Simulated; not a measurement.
# Sr on Be(0001): change of the work function

Wanted: Δφ(θ) for Sr/Be(0001), starting from the bridge site.

Program: an electronic-structure code. Level of theory: plane-wave DFT, PBE, built-in PAW, in the first sound run; inputs show where later runs differ. Results are calculated unless marked as measured.

## Step 1: Set-up

The cell holds 4 atoms: 4 Be. Cell: a = 2.290 Å, b = 2.290 Å, c = 23.383 Å, α = 90.0°, β = 90.0°, γ = 60.0°. Vacuum lies along c.

## Step 2: The clean slab

The bare slab comes first, as the zero from which every change is counted. The two lowest layers are held at bulk places and the upper ones relax. The dipole correction removes the false field that a one-sided slab makes across the periodic vacuum, so each face gets a flat vacuum level of its own.

Contents of input.yaml:

```yaml
crystal:
  lattice:
    - [2.29, 0.0, 0.0]
    - [1.145, 1.9831981747, 0.0]
    - [0.0, 0.0, 23.382645]
  atoms:
    - { symbol: Be, position: [0.6666666667, 0.6666666667, 0.3849008527] }
    - { symbol: Be, position: [0.0, 0.0, 0.4616336176] }
    - { symbol: Be, position: [0.6666666667, 0.6666666667, 0.5383663824] }
    - { symbol: Be, position: [0.0, 0.0, 0.6150991473] }
kpoints:
  mp_grid: { grid: [15, 15, 1] }
hamiltonian:
  xc: pbe
scf:
  occupations: { method: fermi_dirac, width: 0.1 }
  convergence: { dr2_threshold: 1.0e-08 }
efield:
  axis: 3
  dipole_correction: true
  ramp_position: 0.97
  ramp_width: 0.06
relax:
  f_tol: 0.02
  max_steps: 60
  constraints: [{ sites: [0, 1] }]
output:
  write_potential: true
  write_density: true
  volumetric_format: npy
```

Launch:

```console
> dft run input.yaml --threads 4 --pin off --max-ram 6144MiB --backend cpu --events-out ev --progress --plain --runs-dir out
```

Numbers of over 12 decimals in the logs are rounded to 6 here.

The log of the run:

```text
Engine: dft, aarch64-unknown-linux-gnu
Pseudopotentials: kind: paw
Pseudopotential: Be, paw, valence charge 2, recommended cutoff 420 eV (normal), Be.paw
Functional definition: PBE
  parameter kappa = 0.804
  parameter beta = 0.066725
  exchange = pbe_x(kappa = kappa, mu = beta*pi^2/3)
  correlation = pbe_c(beta = beta)
Crystal: 4 atoms, lattice volume = 106.193 Å³
Basis set: ecut = 420 eV, 2071 PW (Γ), exchange–correlation on 32×32×320 points (8 copies of the dense FFT grid, shifted against one another)
Bands: 8, of which v1, the nominal top of the filled ones, is band 4 counted from 1 (3 counted from 0)
Symmetry: 6 space group operations
k-points: 27 of 225 (time reversal used)
Non-local potential: Be, projectors of the file, l = 0: 2, l = 1: 2, l = 2: 1
PAW form: soft (Blöchl's): semilocal exchange-correlation on the pseudo side does not see the compensation charge
PAW one-centre angular grid: Be, 110 points (default); XC on 64 Gauss nodes
Initial density: superposition of atomic densities (neutral atoms: chi_scale 0, normalization atom), corrected by the library's trained network
Initial wavefunctions: pseudopotential atomic-orbital guess
Functional: x = pbe(κ = 0.804, μ = 0.219515), c = pbe(β = 0.066725)
SCF iter   1: F=—  HF=-370.028287 eV  |F-HF|=—  |Δ(HF+E_count)|=         —  Δρ=2.36e-3  dr2=3.34e-2  ethr=1.77e-3  p=0.000 e·Å  D=4.36e-15 V/Å  ΔV_dip=-0.00 eV  dr2_dipole=1.23e-9  V_vac-E_F(+/−)=5.38/5.38 eV  ⟨swp⟩=10.3  Hψ=2822  notcnv=0
efield: sawtooth ramp at fractional position 0.9700 (set: `efield.ramp_position`, or a place that a band, a saddle search or an elastic batch's reference lends), width 0.0600; the density the first Hamiltonian is built on has a dipole p = 0.000 e·Å; the dipole correction subtracts the counter field D = 4.36e-15 V/Å, which shifts the + side's vacuum level by -0.00 eV against the − side's; the planar-averaged density in the ramp window peaks in size at 3.5e-6 e/Å³
preconditioner: auto → LDOS  [metal: Δε(μ)=0.118 eV  Ē_g=8.103 eV  σ=0.100 eV  W_gap=0.28  n_scr=12 (ndim 8)  ℏωp=10.2 eV  f_vac=0.581  D(μ)=1.58/eV (n_scr^D=12)  β→1.0]
SCF iter   2: F=—  HF=-370.025612 eV  |F-HF|=—  |Δ(HF+E_count)|=   2.67e-3  Δρ=1.36e-3  dr2=6.40e-3  ethr=4.18e-4  p=0.000 e·Å  D=5.60e-5 V/Å  ΔV_dip=-0.00 eV  dr2_dipole=1.15e-6  V_vac-E_F(+/−)=5.32/5.32 eV  ⟨swp⟩=1.9  Hψ=486  notcnv=0
SCF iter   3: F=—  HF=-370.024738 eV  |F-HF|=—  |Δ(HF+E_count)|=   8.74e-4  Δρ=5.25e-4  dr2=1.67e-3  ethr=8.00e-5  p=-0.000 e·Å  D=-6.19e-5 V/Å  ΔV_dip=0.00 eV  dr2_dipole=2.67e-9  V_vac-E_F(+/−)=5.30/5.30 eV  ⟨swp⟩=2.6  Hψ=358  notcnv=0
SCF iter   4: F=—  HF=-370.024552 eV  |F-HF|=—  |Δ(HF+E_count)|=   1.86e-4  Δρ=2.25e-4  dr2=3.28e-4  ethr=2.09e-5  p=0.000 e·Å  D=5.69e-7 V/Å  ΔV_dip=-0.00 eV  dr2_dipole=7.66e-8  V_vac-E_F(+/−)=5.30/5.30 eV  ⟨swp⟩=1.6  Hψ=247  notcnv=0
SCF iter   5: F=—  HF=-370.024511 eV  |F-HF|=—  |Δ(HF+E_count)|=   4.12e-5  Δρ=4.48e-5  dr2=1.42e-5  ethr=4.10e-6  p=-0.000 e·Å  D=-9.56e-6 V/Å  ΔV_dip=0.00 eV  dr2_dipole=2.29e-9  V_vac-E_F(+/−)=5.30/5.30 eV  ⟨swp⟩=2.1  Hψ=302  notcnv=0
SCF iter   6: F=—  HF=-370.024531 eV  |F-HF|=—  |Δ(HF+E_count)|=   2.02e-5  Δρ=7.01e-6  dr2=2.61e-7  ethr=1.78e-7  p=0.000 e·Å  D=2.59e-7 V/Å  ΔV_dip=-0.00 eV  dr2_dipole=6.29e-9  V_vac-E_F(+/−)=5.30/5.30 eV  ⟨swp⟩=2.4  Hψ=333  notcnv=0
SCF iter   7: F=—  HF=-370.024532 eV  |F-HF|=—  |Δ(HF+E_count)|=   9.04e-7  Δρ=9.74e-7  dr2=4.00e-9  ethr=1.25e-10  p=-0.000 e·Å  D=-4.02e-7 V/Å  ΔV_dip=0.00 eV  dr2_dipole=3.40e-10  V_vac-E_F(+/−)=5.30/5.30 eV  ⟨swp⟩=9.2  Hψ=1535  notcnv=0
SCF iter   8: F=-370.024532 eV  HF=-370.024532 eV  |F-HF|=1.09e-9  |Δ(HF+E_count)|=   7.51e-9  Δρ=3.18e-7  dr2=5.62e-10  ethr=5.00e-11  p=0.000 e·Å  D=2.00e-7 V/Å  ΔV_dip=-0.00 eV  dr2_dipole=1.21e-10  V_vac-E_F(+/−)=5.30/5.30 eV  ⟨swp⟩=7.6  Hψ=1245  notcnv=0
SCF 1 converged in 8 iterations: F = -370.024532 eV  dr2 = 5.62e-10
  greatest PAW one-centre occupation: 0.367 electrons in one spin orbital (limit 2), on the Be atom at site 2 (counted from 0), in its partial waves of l = 0
relax step   1: F+E_penalty+E_count = -370.02453214 eV  Δ(F+E_penalty+E_count) = +0.000e0 eV  max|allowed force component| = 1.160e-1 eV/Å  Δτ_max = 0.0000 Å  (8 SCF iters, accepted)
Initial density: handed on by an earlier stage of this run
Initial wavefunctions: those handed on with the density
iter 1 solved again at ethr=6.71e-5 eV; its pass at ethr=3.10e-3 eV (dr2=5.37e-3 eV) is discarded
SCF iter   1: F=—  HF=-370.026842 eV  |F-HF|=—  |Δ(HF+E_count)|=         —  Δρ=8.41e-4  dr2=4.75e-3  ethr=6.71e-5  p=0.000 e·Å  D=1.99e-7 V/Å  ΔV_dip=-0.00 eV  dr2_dipole=1.18e-4  V_vac-E_F(+/−)=5.29/5.29 eV  ⟨swp⟩=2.3  Hψ=1333  notcnv=0
efield: sawtooth ramp at fractional position 0.9700 (set: `efield.ramp_position`, or a place that a band, a saddle search or an elastic batch's reference lends), width 0.0600; the density the first Hamiltonian is built on has a dipole p = 0.000 e·Å; the dipole correction subtracts the counter field D = 1.99e-7 V/Å, which shifts the + side's vacuum level by -0.00 eV against the − side's; the planar-averaged density in the ramp window peaks in size at 3.2e-8 e/Å³
preconditioner: auto → LDOS  [metal: Δε(μ)=0.123 eV  Ē_g=8.100 eV  σ=0.100 eV  W_gap=0.30  n_scr=12 (ndim 8)  ℏωp=10.2 eV  f_vac=0.569  D(μ)=1.69/eV (n_scr^D=12)  β→1.0]
SCF iter   2: F=—  HF=-370.026172 eV  |F-HF|=—  |Δ(HF+E_count)|=   6.70e-4  Δρ=4.70e-4  dr2=6.62e-4  ethr=5.94e-5  p=-0.000 e·Å  D=-5.03e-4 V/Å  ΔV_dip=0.01 eV  dr2_dipole=1.47e-5  V_vac-E_F(+/−)=5.31/5.30 eV  ⟨swp⟩=2.6  Hψ=319  notcnv=0
SCF iter   3: F=—  HF=-370.026154 eV  |F-HF|=—  |Δ(HF+E_count)|=   1.83e-5  Δρ=1.38e-4  dr2=9.67e-5  ethr=8.27e-6  p=0.000 e·Å  D=7.35e-5 V/Å  ΔV_dip=-0.00 eV  dr2_dipole=3.93e-7  V_vac-E_F(+/−)=5.30/5.30 eV  ⟨swp⟩=2.4  Hψ=312  notcnv=0
SCF iter   4: F=—  HF=-370.026167 eV  |F-HF|=—  |Δ(HF+E_count)|=   1.31e-5  Δρ=5.09e-5  dr2=1.59e-5  ethr=1.21e-6  p=0.000 e·Å  D=1.82e-4 V/Å  ΔV_dip=-0.00 eV  dr2_dipole=4.45e-8  V_vac-E_F(+/−)=5.30/5.30 eV  ⟨swp⟩=2.2  Hψ=305  notcnv=0
SCF iter   5: F=—  HF=-370.026165 eV  |F-HF|=—  |Δ(HF+E_count)|=   1.96e-6  Δρ=1.06e-5  dr2=5.26e-7  ethr=1.98e-7  p=0.000 e·Å  D=1.83e-4 V/Å  ΔV_dip=-0.00 eV  dr2_dipole=8.44e-8  V_vac-E_F(+/−)=5.30/5.30 eV  ⟨swp⟩=2.1  Hψ=304  notcnv=0
SCF iter   6: F=—  HF=-370.026166 eV  |F-HF|=—  |Δ(HF+E_count)|=   1.04e-6  Δρ=2.71e-6  dr2=2.58e-8  ethr=6.57e-9  p=0.000 e·Å  D=1.81e-4 V/Å  ΔV_dip=-0.00 eV  dr2_dipole=5.97e-9  V_vac-E_F(+/−)=5.30/5.30 eV  ⟨swp⟩=2.2  Hψ=320  notcnv=0
SCF iter   7: F=-370.026166 eV  HF=-370.026166 eV  |F-HF|=3.90e-9  |Δ(HF+E_count)|=   7.37e-8  Δρ=5.08e-7  dr2=9.60e-10  ethr=1.25e-10  p=0.000 e·Å  D=1.78e-4 V/Å  ΔV_dip=-0.00 eV  dr2_dipole=1.46e-10  V_vac-E_F(+/−)=5.30/5.30 eV  ⟨swp⟩=9.6  Hψ=1275  notcnv=0
SCF 2 converged in 7 iterations: F = -370.026166 eV  dr2 = 9.60e-10
  greatest PAW one-centre occupation: 0.367 electrons in one spin orbital (limit 2), on the Be atom at site 1 (counted from 0), in its partial waves of l = 0
relax step   2: F+E_penalty+E_count = -370.02616632 eV  Δ(F+E_penalty+E_count) = -1.634e-3 eV  max|allowed force component| = 6.199e-2 eV/Å  Δτ_max = 0.0200 Å  (7 SCF iters, accepted)
SCF iter   1: F=—  HF=-370.028049 eV  |F-HF|=—  |Δ(HF+E_count)|=         —  Δρ=1.04e-3  dr2=8.04e-3  ethr=1.02e-3  p=0.000 e·Å  D=1.78e-4 V/Å  ΔV_dip=-0.00 eV  dr2_dipole=3.59e-4  V_vac-E_F(+/−)=5.28/5.29 eV  ⟨swp⟩=3.8  Hψ=987  notcnv=0
efield: sawtooth ramp at fractional position 0.9700 (set: `efield.ramp_position`, or a place that a band, a saddle search or an elastic batch's reference lends), width 0.0600; the density the first Hamiltonian is built on has a dipole p = 0.000 e·Å; the dipole correction subtracts the counter field D = 1.78e-4 V/Å, which shifts the + side's vacuum level by -0.00 eV against the − side's; the planar-averaged density in the ramp window peaks in size at 3.6e-8 e/Å³
preconditioner: auto → LDOS  [metal: Δε(μ)=0.095 eV  Ē_g=8.083 eV  σ=0.100 eV  W_gap=0.23  n_scr=12 (ndim 8)  ℏωp=10.2 eV  f_vac=0.569  D(μ)=1.69/eV (n_scr^D=12)  β→1.0]
SCF iter   2: F=—  HF=-370.026992 eV  |F-HF|=—  |Δ(HF+E_count)|=   1.06e-3  Δρ=6.08e-4  dr2=1.71e-3  ethr=1.01e-4  p=-0.000 e·Å  D=-2.55e-4 V/Å  ΔV_dip=0.01 eV  dr2_dipole=1.58e-4  V_vac-E_F(+/−)=5.32/5.31 eV  ⟨swp⟩=1.8  Hψ=485  notcnv=0
SCF iter   3: F=—  HF=-370.026862 eV  |F-HF|=—  |Δ(HF+E_count)|=   1.30e-4  Δρ=1.87e-4  dr2=2.35e-4  ethr=2.14e-5  p=0.000 e·Å  D=3.99e-4 V/Å  ΔV_dip=-0.01 eV  dr2_dipole=1.89e-5  V_vac-E_F(+/−)=5.30/5.31 eV  ⟨swp⟩=1.9  Hψ=284  notcnv=0
SCF iter   4: F=—  HF=-370.026854 eV  |F-HF|=—  |Δ(HF+E_count)|=   7.85e-6  Δρ=6.43e-5  dr2=2.05e-5  ethr=2.94e-6  p=0.000 e·Å  D=5.23e-4 V/Å  ΔV_dip=-0.01 eV  dr2_dipole=6.64e-7  V_vac-E_F(+/−)=5.30/5.31 eV  ⟨swp⟩=2.1  Hψ=301  notcnv=0
SCF iter   5: F=—  HF=-370.026879 eV  |F-HF|=—  |Δ(HF+E_count)|=   2.46e-5  Δρ=1.69e-5  dr2=7.21e-7  ethr=2.57e-7  p=0.000 e·Å  D=4.79e-4 V/Å  ΔV_dip=-0.01 eV  dr2_dipole=4.20e-9  V_vac-E_F(+/−)=5.30/5.31 eV  ⟨swp⟩=2.7  Hψ=336  notcnv=0
SCF iter   6: F=—  HF=-370.026879 eV  |F-HF|=—  |Δ(HF+E_count)|=   3.75e-7  Δρ=3.52e-6  dr2=8.50e-9  ethr=1.25e-10  p=0.000 e·Å  D=4.64e-4 V/Å  ΔV_dip=-0.01 eV  dr2_dipole=4.52e-10  V_vac-E_F(+/−)=5.30/5.31 eV  ⟨swp⟩=9.0  Hψ=1561  notcnv=0
SCF iter   7: F=-370.026879 eV  HF=-370.026879 eV  |F-HF|=9.05e-9  |Δ(HF+E_count)|=   6.70e-8  Δρ=8.39e-7  dr2=8.65e-10  ethr=1.06e-10  p=0.000 e·Å  D=4.51e-4 V/Å  ΔV_dip=-0.01 eV  dr2_dipole=3.71e-11  V_vac-E_F(+/−)=5.30/5.31 eV  ⟨swp⟩=7.8  Hψ=1295  notcnv=0
SCF 3 converged in 7 iterations: F = -370.026879 eV  dr2 = 8.65e-10
relax step   3: F+E_penalty+E_count = -370.02687926 eV  Δ(F+E_penalty+E_count) = -7.129e-4 eV  max|allowed force component| = 3.148e-3 eV/Å  Δτ_max = 0.0259 Å  (7 SCF iters, accepted)
NSCF: frozen V_eff on 27 k-points
the band table was solved once a step of the walk had ended and its energy, with any forces and stress, was formed, with the checks that follow a solve (2733 applications of the Hamiltonian). They found nothing against the state; the energy, forces and stress were not computed again (output.eigenvalues in the input reference)
WARN: The output density's exchange-correlation potential varies sharply where the density is thin. Do not read a vacuum level from v_tot or v_xc, or from such a field of the output density. On a cell that repeats whose density bears no net charge and no dipole along the vacuum's axis use v_es (v_loc + v_h of the components); under efield.dipole_correction with no amplitude use v_es + v_field, which holds any externa [...]
SCF converged after 7 iterations
Free energy (F): -370.026879 eV
Harris-Foulkes:  -370.026879 eV  (|F-HF|=9.05e-9)
Internal energy: -369.976240 eV  (E = F + TS)
E sigma→0 (E₀):  -370.001560 eV
Entropy (-TS):   -0.050639 eV (-12.660 meV/atom)
Fermi energy:    -1.421154 eV
Dipole field:    D = 0.000440 V/Å  (p = 0.000258 e·Å, saw-weighted, corrected)
Work function:   Φ+ = 5.2976 eV   Φ− = 5.3079 eV
Levels:          The Fermi level and band energies are counted from a zero that moves with the ramp; work functions are not
--- Per-component energies (eV) ---
  E_band       = -41.167291
  E_kinetic    = 77.753307
  E_local      = -2357.664836  (includes V_loc(G=0)·N_el)
  E_nonlocal   = 18.038920
  E_hartree    = 1152.949895
  E_xc         = -76.364721
  E_vxc        = -79.591085  (∫ρ·V_xc dr)
  E_paw        = -238.143816  (= ΣΔE_a)
  E_vpaw       = -5.604100  (= ΣTr[D̂ρ^β])
  E_aug_tail   = -0.000003  (compensation charges beyond the density's cutoff)
  E_efield     = 0.000000  (sawtooth field / dipole correction)
  E_vefield    = -0.000046  (∫n·V_field dr)
  E_ewald      = 1053.455013
  E_smearing   = -0.050639  (= −TS)
  E_closure    = -0.000000  (closes the sum)
  Σ components = -370.026879   (vs F -370.026879, Δ=0.00e0)
--- Forces (eV/Å), atoms counted from 1 ---
  atom   1  Be    -0.00000000    -0.00000000    -0.11938050
  atom   2  Be     0.00000000     0.00000000     0.11973952
  atom   3  Be     0.00000000    -0.00000000    -0.00314774
  atom   4  Be     0.00000000     0.00000000     0.00279109
  max |Σ_I F_I| component: 2.37e-6 eV/Å
--- Band table (eV; the first three rows and the last of 27) ---
  k-point 0: bands = ["-11.3782", "-9.9671", "-7.8453", "-4.5483", "-3.4143", "2.2580", "3.3064", "4.0845"]
  k-point 1: bands = ["-11.2517", "-9.8391", "-7.7138", "-4.4182", "-3.2555", "2.3616", "3.4662", "4.2341"]
  k-point 2: bands = ["-10.8721", "-9.4558", "-7.3215", "-4.0337", "-2.7803", "2.6563", "3.9417", "4.6843"]
  k-point 26: bands = ["-2.5122", "-1.7725", "-1.7208", "-0.8783", "-0.6366", "-0.5650", "1.4656", "4.2328"]
--- Relaxed structure (3 steps of the walk, 3 accepted, 0 SCFs on fresh bases) ---
  F+E_penalty+E_count = -370.02687926 eV   max|allowed force component| = 3.148e-3 eV/Å
  atoms:
    - { symbol: Be, position: [0.666667, 0.666667, 0.3849008527] }
    - { symbol: Be, position: [0.0, 0.0, 0.4616336176] }
    - { symbol: Be, position: [0.666667, 0.666667, 0.538630] }
    - { symbol: Be, position: [0, 0, 0.617064] }
```

Wall time 5.8 s (4 threads of Arm Neoverse V1, shared host); peak memory 0.39 GiB; 11 s of CPU time.

Step by step:

```
step  energy less that of the first step (eV)  largest force component (eV/Å)
   1                                   0.0000                          0.1160
   2                                  -0.0016                          0.0620
   3                                  -0.0023                          0.0031
```

Forces are held to the 6 operations that the run works with; a distortion that breaks them can't arise in this run.

The atoms that moved most (Å):

```
atom     dx     dy     dz  length
 Be4  0.000  0.000  0.046   0.046
 Be3  0.000  0.000  0.006   0.006
```

The relaxed structure:

```xyz
4
Lattice="2.2900 0.0000 0.0000 1.1450 1.9832 0.0000 0.0000 0.0000 23.3826" Properties=species:S:1:pos:R:3
Be    2.2900    1.3221    9.0000
Be    0.0000    0.0000   10.7942
Be    2.2900    1.3221   12.5946
Be    0.0000    0.0000   14.4286
```

Numbers from this step:

```yaml
energy_at_zero_smearing: -370.0016 eV
work_function_upper_face: 5.298 eV
dipole_along_the_normal: 2.58e-4 e·Å
```

Running mean over 1.794 Å of the planar mean; the ramp of the sawtooth is left out. Table of electron's electrostatic potential energy less the Fermi level by z:

z (Å), electron's electrostatic potential energy less the Fermi level (eV) and a bar from the least value:
```
        3       5.31 ##############################
        4       5.31 ##############################
        5       5.31 ##############################
        6       5.27 ##############################
        7       4.81 #############################
        8       0.03 #################
        9      -5.93 #
       10      -6.34 
       11      -6.42 
       12      -6.42 
       13      -6.26 
       14      -6.09 #
       15      -3.71 #######
       16       3.83 ##########################
       17       5.19 ##############################
       18       5.29 ##############################
       19       5.30 ##############################
       20       5.30 ##############################
```

The relaxation took 3 steps and lowered the energy by 0.0023 eV; the largest force on the free atoms ends at 0.0031 eV/Å.

The work function of the upper face is 5.30 eV.

(Part 1 of 5 ends here.)

[Logs are printed without paths, hosts, clocks, repeated set-up lines and the standing remarks that a program may print on its own settings, such as how far it seeks lower states.]

[Hosts, paths, dates, database ids (printed as entryN), source tags and the programs' standing remarks are cut or masked in the printed files.]

[Maps of the electrostatic potential energy from the program leave out the sawtooth potential of an applied field or a dipole correction, so their vacuum need not be flat; planar profiles and work functions include it.]
